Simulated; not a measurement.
# Quasiparticle gap of CsH (rocksalt (001) film, 5 layers), part 2 of 2

Aim: the quasiparticle gap of CsH (rocksalt (001) film, 5 layers), starting from LDA.

LDA, then G0W0 on it, plane waves, PAW. Known limits of the many-body steps: not at the basis limit; coarse mesh for a sheet; no spin-orbit coupling.

So far. Step 3 (Bands along the symmetry lines): The gap is direct, at (0.500, 0.000, 0.000).

### 4. The quasiparticle correction

G0W0 replaces the xc potential by the self-energy, built once from these orbitals. Only a window of levels is corrected, while the sums run over the empty bands that the input names. This step takes PAW set soft_1 files.

This step: G0W0 on LDA, plane waves, PAW; PAW set soft_1.

Contents of input.yaml:

```yaml
crystal:
  lattice:
    - [4.5085128368, 0.0, 0.0]
    - [0.0, 4.5085128368, 0.0]
    - [0.0, 0.0, 47.4]
  atoms:
    - { symbol: Cs, position: [0.0, 0.0, 0.3723029353] }
    - { symbol: H, position: [0.5, 0.5, 0.3735165359] }
    - { symbol: Cs, position: [0.5, 0.5, 0.4362594546] }
    - { symbol: H, position: [0.0, 0.0, 0.4354435434] }
    - { symbol: Cs, position: [0.0, 0.0, 0.5] }
    - { symbol: H, position: [0.5, 0.5, 0.5] }
    - { symbol: Cs, position: [0.5, 0.5, 0.5637405454] }
    - { symbol: H, position: [0.0, 0.0, 0.5645564566] }
    - { symbol: Cs, position: [0.0, 0.0, 0.6276970647] }
    - { symbol: H, position: [0.5, 0.5, 0.6264834641] }
  periodic: [true, true, false]
kpoints:
  mp_grid: { grid: [4, 4, 1] }
hamiltonian:
  xc: lda
  pseudopotentials: { kind: paw, paw: { folder: soft_1 }, xc_functional: pbe }
scf:
  occupations: { method: fixed }
  convergence: { dr2_threshold: 1.0e-10 }
gw:
  n_empty_bands: 1146
  ecut_chi: 65.0
  qp_bands: [v3, c3]
  qp_kpoints: band_edges
  screening: { model: contour_deformation }
```

Command:

```
> dft run input.yaml --threads 2 --pin off --max-ram 92160MiB --backend cuda --events-out ev --progress --plain --runs-dir out --devices 1 --max-vram 13GiB
```

Numbers of over 12 decimals in the logs are rounded to 6 here.

Log:

```text
GPUs: using 1 of 1 available (devices: 1).
[...]
GPU FFT provider: cuFFT
GPU libraries: cuBLAS 13.8.2, cuFFT 12.4.0, cuSOLVER 12.3.4
Crystal: 10 atoms, lattice volume = 963.485 Å³
Basis set: ecut = 420 eV, 18927 PW (Γ)
Bands: 35, of which v1, the nominal top of the filled ones, is band 25 counted from 1 (24 counted from 0)
Symmetry: 16 space group operations
[...]
k-points: 6 of 16
[...]
GPU buffer pool allocated for 327680 grid points (all kernels)
[...]
SCF iter   1: F=—  HF=-27608.922305 eV  |F-HF|=—  |Δ(HF+E_count)|=         —  Δρ=2.44e-2  dr2=1.10e1  ethr=3.10e-3  ⟨swp⟩=9.3  Hψ=1207  notcnv=0  defer=45
[...]
SCF iter  10: F=-27604.672784 eV  HF=-27604.672784 eV  |F-HF|=8.73e-11  |Δ(HF+E_count)|=  6.88e-10  Δρ=9.56e-8  dr2=7.16e-11  ethr=1.00e-12  ⟨swp⟩=32.0  Hψ=2156  notcnv=0
SCF 1 converged in 10 iterations: F = -27604.672784 eV  dr2 = 7.16e-11
[...]
the band table was solved once the SCF had ended and its energy, with any forces and stress, was formed, with the checks that follow a solve (1218 applications of the Hamiltonian). They found nothing against the state; the energy, forces and stress were not computed again (output.eigenvalues in the input reference)
[...]
G₀W₀ screening: q 1/6
[... further progress lines ...]
SCF converged after 10 iterations
Free energy (F): -27604.672784 eV
[...]
Internal energy: -27604.672784 eV  (E = F + TS)
E sigma→0 (E₀):  -27604.672784 eV
Fermi energy:    -3.314847 eV
[...]
--- Band table (eV; the first three rows and the last of 6) ---
  k-point 0: bands = [... 21 lower, -4.7762, -4.6604, -4.4155, -4.3958, -0.7327 (-0.7340°), -0.7322 (-0.7336°), -0.6273 (-0.6273°), -0.2613 (-0.2613°), ... 6 higher]
  k-point 1: bands = [... 21 lower, -4.2569, -4.2551, -3.9761, -3.9163, -0.6938 (-0.6939°), -0.6289 (-0.6290°), -0.4688 (-0.4688°), -0.1983 (-0.1991°), ... 6 higher]
  k-point 2: bands = [... 21 lower, -3.8733, -3.6052, -3.4792, -3.3148, -1.3586, -1.3290, -0.8779, -0.8335, ... 6 higher]
  k-point 5: bands = [... 21 lower, -4.6176, -4.3301, -4.2163, -4.0597, -0.4300, -0.4300, -0.0104, -0.0104, ... 6 higher]
  ° read free of the cell's end (the report's vacuum.weakly_bound_levels)
--- G₀W₀: contour deformation, 6 samples at zero and on the imaginary axis and 1 off it, 16 q-points, 1146 empty bands' worth ---
  eigenvalues of the whole cell's RPA ε∞ on this k-mesh (on a slab, of 1 + 4πα/V) = 1.2249, 1.7317, 1.7317; static W/v taken at q = 0 is 0.659125
  gw.qp_kpoints: band_edges: 6 of 6 stored k-points solved, in 2 passes; an edge of the gap read off the rows below is read off those points alone
  `?` marks the rows in doubt; gw_qp.tsv's column doubts and the gw_qp event give each row's grounds
    ik  band        ε_KS         Σx   Σc(E_QP)       V_xc       Z   E_QP_lin       E_QP  E_QP is
     0    23     -4.6604   -13.0600     2.3182    -9.5208  0.7191    -5.9690    -5.8812  root
     0    24     -4.4155   -13.0175     2.1965    -9.5831  0.7210    -5.7467    -5.6533  root
     0    25     -4.3958   -12.9528     2.0972    -9.6459  0.7236    -5.6957    -5.6056  root
     0    26     -0.7327    -1.2520    -1.4017    -3.1776  0.8744    -0.2025    -0.2087  root
     0    27     -0.7322    -1.2616    -1.4009    -3.1867  0.8738    -0.2019    -0.2081  root
     0    28     -0.6273    -3.3479    -3.3665    -7.8095  0.8063     0.5080     0.4677  root
     1    23     -4.2551   -13.3825     2.1571    -9.9977  0.7309    -5.5562    -5.4828  root
     1    24     -3.9761   -13.2741     2.0346    -9.9893  0.7320    -5.3049    -5.2262  root
     1    25     -3.9163   -13.1987     1.9183   -10.0608  0.7364    -5.2080    -5.1359  root
     1    26     -0.6938    -2.8274    -2.4745    -6.2057  0.8324     0.2334     0.2101  root
     1    27     -0.6289    -2.7431    -2.2656    -5.8497  0.8350     0.2315     0.2120  root
     1    28     -0.4688    -3.8023    -3.2086    -8.0617  0.8075     0.6194     0.5821  root
     2    23     -3.6052   -14.0430     1.9280   -10.8969  0.7489    -4.8778    -4.8233  root
     2    24     -3.4792   -13.6523     1.9365   -10.4403  0.7371    -4.8312    -4.7546  root
     2    25     -3.3148   -13.8880     1.9149   -10.7146  0.7428    -4.6382    -4.5732  root
     2    26     -1.3586    -3.7002    -3.0628    -7.8047  0.8173    -0.2867    -0.3169  root
     2    27     -1.3290    -3.6914    -3.0331    -7.7496  0.8170    -0.2749    -0.3038  root
     2    28     -0.8779    -3.6236    -3.0311    -7.7144  0.8145     0.2177     0.1818  root
     3    23     -4.0853   -13.5551     1.9989   -10.3356  0.7393    -5.3730    -5.3059  root
     3    24     -3.8853   -13.4157     2.0676   -10.0788  0.7307    -5.2361    -5.1546  root
     3    25     -3.7733   -13.4954     1.9906   -10.2549  0.7357    -5.0962    -5.0230  root
     3    26     -0.4154    -2.9170    -2.6035    -6.4700  0.8296     0.5609     0.5341  root
     3    27     -0.3674    -3.1326    -2.6640    -6.7530  0.8258     0.6162     0.5891  root
     3    28     -0.1200    -2.9208    -2.5983    -6.4685  0.8266     0.8588     0.8294  root
     4    23     -3.9947   -13.6220     2.0258   -10.3669  0.7416    -5.2858    -5.2240  root
     4    24     -3.8717   -13.2238     2.0635    -9.8859  0.7267    -5.2344    -5.1461  root
     4    25     -3.7166   -13.4479     2.0069   -10.1830  0.7343    -5.0486    -4.9745  root
     4    26     -0.5736    -3.9987    -3.2175    -8.3060  0.8091     0.5553     0.5161  root
     4    27     -0.5349    -3.9314    -3.1741    -8.1787  0.8100     0.5761     0.5383  root
     4    28     -0.2575    -3.8725    -3.2770    -8.2673  0.8048     0.9057     0.8603  root
     5    23     -4.3301   -13.3864     2.1596    -9.9877  0.7332    -5.6403    -5.5692  root
     5    24     -4.2163   -12.9408     2.2226    -9.4515  0.7147    -5.5871    -5.4830  root ?
     5    25     -4.0597   -13.2096     2.1455    -9.8074  0.7245    -5.4027    -5.3163  root
     5    26     -0.4300    -3.5820    -3.3666    -8.0703  0.8058     0.7347     0.6917  root
     5    27     -0.4300    -3.5820    -3.3666    -8.0703  0.8058     0.7347     0.6917  root
     5    28     -0.0104    -3.7703    -3.3077    -8.2309  0.8018     1.1960     1.1425  root
```

Wall time 69 s (1 × NVIDIA H100 80GB HBM3 (shared by 6 runs) with 2 threads of AMD EPYC 7R13 (Zen 3), shared host); peak memory 5.6 GiB.

This step gave:

| Property | Result |
| --- | --- |
| bands summed | 1171 |
| plane waves in the screening matrix | 1103 |
| q-points in the mesh | 16 |
| G0W0 gap on the mesh | 4.256 eV |
| k of the valence top | 0, -0.5, 0 |
| k of the conduction bottom | 0, -0.5, 0 |
| starting gap on the mesh | 1.956 eV |
| Z at the valence top | 0.7428 |
| Z at the conduction bottom | 0.8173 |
| least direct G0W0 gap on the computed points | 4.256 eV |

The gap on the mesh goes from 1.96 eV to 4.26 eV, a correction of +2.30 eV. Between the two edge states, bare exchange in place of the xc potential would open the gap by 7.28 eV, and correlation takes back 4.98 eV.

Limits: finite bands, cutoff and mesh; coarse mesh for a sheet; no spin-orbit coupling. v1 is the top filled band, c1 the lowest empty one. Levels before and after the correction, in eV, zero at the valence-band top of each column:

|  | conduction bottom | valence top |
| --- | --- | --- |
| Kohn-Sham | 1.96 | 0.00 |
| G0W0 | 4.26 | 0.00 |

|  | level | occupation | energy (eV) |
| --- | --- | --- | --- |
| Kohn-Sham | (0 -0.5 0) v3 | 2 | -0.290 |
| Kohn-Sham | (0 -0.5 0) v2 | 2 | -0.164 |
| Kohn-Sham | (0 -0.5 0) v1 | 2 | 0.000 |
| Kohn-Sham | (0 -0.5 0) c1 | 0 | 1.956 |
| Kohn-Sham | (0 -0.5 0) c2 | 0 | 1.986 |
| Kohn-Sham | (0 -0.5 0) c3 | 0 | 2.437 |
| G0W0 | (0 -0.5 0) v3 | 2 | -0.250 |
| G0W0 | (0 -0.5 0) v2 | 2 | -0.181 |
| G0W0 | (0 -0.5 0) v1 | 2 | 0.000 |
| G0W0 | (0 -0.5 0) c1 | 0 | 4.256 |
| G0W0 | (0 -0.5 0) c2 | 0 | 4.269 |
| G0W0 | (0 -0.5 0) c3 | 0 | 4.755 |

The parts of the quasiparticle energy at the two band edges (eV; QP = start + Σx + Σc − Vxc):

| run | edge | start | Σx | Σc | Vxc | Z | QP |
| --- | --- | --- | --- | --- | --- | --- | --- |
| G0W0 | valence top | -3.31 | -13.89 | 1.91 | -10.71 | 0.74 | -4.57 |
| G0W0 | conduction bottom | -1.36 | -3.70 | -3.06 | -7.80 | 0.82 | -0.32 |

### 5. What spin-orbit coupling does to the gap

The many-body steps leave out spin-orbit coupling, so its effect is taken from a two-component run, with twice the bands.

This step: DFT, LDA with spin-orbit coupling, plane waves, PAW; PAW set soft_1.

input.yaml: that of step 4 with these lines changed.

```diff
@@ -19,13 +19,17 @@
   mp_grid: { grid: [4, 4, 1] }
+  band_path:
+    path: [[0.0, 0.0, 0.0], [0.5, 0.0, 0.0], [0.5, 0.5, 0.0], [0.0, 0.5, 0.0]]
+    npoints: 1
 hamiltonian:
   xc: lda
-  pseudopotentials: { kind: paw, paw: { folder: soft_1 }, xc_functional: pbe }
+  pseudopotentials: { kind: paw_fr, paw: { folder: soft_1 }, xc_functional: pbe }
 scf:
   occupations: { method: fixed }
-  convergence: { dr2_threshold: 1.0e-10 }
-gw:
-  n_empty_bands: 1146
-  ecut_chi: 65.0
-  qp_bands: [v3, c3]
-  qp_kpoints: band_edges
-  screening: { model: contour_deformation }
+  n_extra_bands: 14
+magnetization:
+  noncollinear: true
+  spin_orbit: true
+output:
+  eigenvalues: true
+  forces: true
+  stress: true
```

Log:

```text
[...]
GPUs: using 1 of 1 available (devices: 1).
[...]
non-collinear run that drives no moment, with spin-orbit: no starting moment large enough to seed its density (crystal.atoms[].spin), no starting occupations that ask for one, no magnetisation constraint and no magnetic field, so the semilocal B_xc is pinned to zero
[...]
GPU FFT provider: cuFFT
GPU libraries: cuBLAS 13.8.2, cuFFT 12.4.0, cuSOLVER 12.3.4
Crystal: 10 atoms, lattice volume = 963.485 Å³
Basis set: ecut = 420 eV, 18927 PW (Γ)
Bands: 64, of which v1, the nominal top of the filled ones, is band 50 counted from 1 (49 counted from 0)
Symmetry: 16 space group operations + 16 with time reversal
[...]
k-points: 6 of 16
Projection manifold: j_resolved (fully-relativistic pseudo-atomic orbitals)
[...]
GPU buffer pool allocated for 327680 grid points (all kernels)
[...]
SCF iter   1: F=—  HF=-27629.465611 eV  |F-HF|=—  |Δ(HF+E_count)|=         —  Δρ=2.45e-2  dr2=1.11e1  dr2_m=0.00e0 (ungated)  ethr=3.10e-3  |M|=0.00e0 ∫|m|=0.00e0 μB  |m|>n=0.0e0 m-floor=0.0e0 τ_xc=0.0e0  β_m=0.30  ⟨swp⟩=9.8  Hψ=1068  notcnv=0  defer=58
[...]
spin=Noncollinear: Resta preconditioning applied to the charge; magnetization (m_x, m_y, m_z) channels mix plain (no charge-response kernel on spin).
[...]
site 9: m = (+0.0000, +0.0000, +0.0000) μB, |m| = 0.0000 μB  (R = 1.23 Å)
Free energy (F): -27625.191550 eV
[...]
Internal energy: -27625.191550 eV  (E = F + TS)
E sigma→0 (E₀):  -27625.191550 eV
Fermi energy:    -3.315654 eV
[...]
--- Forces (eV/Å), atoms counted from 1 ---
  atom   1  Cs     0.00000000     0.00000000    -0.00113972
  atom   2  H      0.00000000     0.00000000    -0.00101503
  atom   3  Cs     0.00000000     0.00000000    -0.00142506
  atom   4  H      0.00000000     0.00000000    -0.00077358
  atom   5  Cs     0.00000000     0.00000000     0.00000000
  atom   6  H      0.00000000    -0.00000000     0.00000000
  atom   7  Cs     0.00000000     0.00000000     0.00142506
  atom   8  H      0.00000000     0.00000000     0.00077358
  atom   9  Cs     0.00000000     0.00000000     0.00113972
  atom  10  H      0.00000000     0.00000000     0.00101503
  max |Σ_I F_I| component: 4.34e-19 eV/Å
--- 2D stress c σ (N/m, compression-positive) ---
       -2.236770       0.000000       0.000000
        0.000000      -2.236770       0.000000
        0.000000       0.000000       0.000000
  P = ½ c Tr σ = -2.2368 N/m
--- Band table (eV; the first three rows and the last of 6) ---
  k-point 0: bands = [... 46 lower, -4.4168, -4.4168, -4.3959, -4.3959, -0.7356 (-0.7369°), -0.7356 (-0.7369°), -0.7350 (-0.7363°), -0.7350 (-0.7363°), ... 10 higher]
  k-point 1: bands = [... 46 lower, -3.9775, -3.9775, -3.9164, -3.9164, -0.6971 (-0.6972°), -0.6971 (-0.6972°), -0.6296 (-0.6298°), -0.6296 (-0.6298°), ... 10 higher]
  k-point 2: bands = [... 46 lower, -3.4807, -3.4807, -3.3157, -3.3157, -1.3589, -1.3589, -1.3294, -1.3294, ... 10 higher]
  k-point 5: bands = [... 46 lower, -4.2191, -4.2191, -4.0627, -4.0627, -0.4356, -0.4356, -0.4281, -0.4281, ... 10 higher]
  ° read free of the cell's end (the report's vacuum.weakly_bound_levels)
[key lines of the parts left out:]
SCF converged after 9 iterations
Magnetization: |M| = 0.0000 μB,  M = (+0.0000, +0.0000, +0.0000) μB
```

Wall time 9.5 s (1 × NVIDIA H100 80GB HBM3 (shared by 6 runs) with 2 threads); peak memory 1.2 GiB.

Numbers from this step:

| Quantity | Value |
| --- | --- |
| gap | 1.957 eV |
| valence top at | X |
| conduction bottom at | X |
| least direct gap | 1.957 eV |
| cell height | 47.40 Å |
| thickness between outer atoms | 12.11 Å |
| ionisation potential (top face) | 3.315 eV |
| electron affinity (top face) | 1.359 eV |

The gap is that of LDA.

With spin-orbit coupling the LDA gap goes from 1.956 eV to 1.957 eV, a change of +0.001 eV, read at the same corners and edge points and on the mesh. Added to the G0W0 gap, 4.256 eV, it gives 4.257 eV.

### 6. Outcome

```json
{
  "LDA gap": "1.96 eV, direct",
  "G0W0 gap on the mesh": "4.26 eV, from k = (0.000, -0.500, 0.000) to k = (0.000, -0.500, 0.000)",
  "with the spin-orbit change": "4.26 eV",
  "GW settings": "4×4×1 mesh, 1146 empty bands, screening to 65 eV, PAW set soft_1 files",
  "known limits": "not at the basis limit; coarse mesh for a sheet"
}
```

The correction moves the gap on the mesh from 1.96 eV to 4.26 eV (+2.30 eV): the valence edge shifts by −1.26 eV and the conduction edge by +1.04 eV on the run's own scale; in a sheet such absolute shifts are far from their band limit. Z is 0.74 and 0.82 at the edges, as usual for well-defined quasiparticles. The GW step took 69 s, about 6.2 times the 11 s of the LDA step. The run is at finite bands, cutoff and mesh; with a second rung (497 bands and 36 eV gave 4.13 eV, 1171 bands and 65 eV 4.26 eV), a line in one over the bands estimates the limit at 4.35 eV on this mesh. In a film the band edges may be surface states, so its gap need not approach the bulk's. At these cutoffs the gaps of films stand short of the band limit, often by tenths of an eV, while the trend with thickness is less touched. The mesh in the plane is coarse for a sheet; gap and any exciton binding can still move on denser ones.

[Paths, hosts, dates, memory and timing lines, banners, echoed tables and standing remarks are left out of the program output.]

[Logs are printed without paths, hosts, clocks, repeated set-up lines and the standing remarks that a program may print on its own settings, such as how far it seeks lower states.]

[Runs of the session that timed out or met a known fault of the program may be left out.]

[Cells called generated may have been cut or substituted from an entry of the Crystallography Open Database or the Materials Project.]

[Hosts, paths, dates, database ids (printed as entryN), source tags and the programs' standing remarks are cut or masked in the printed files.]
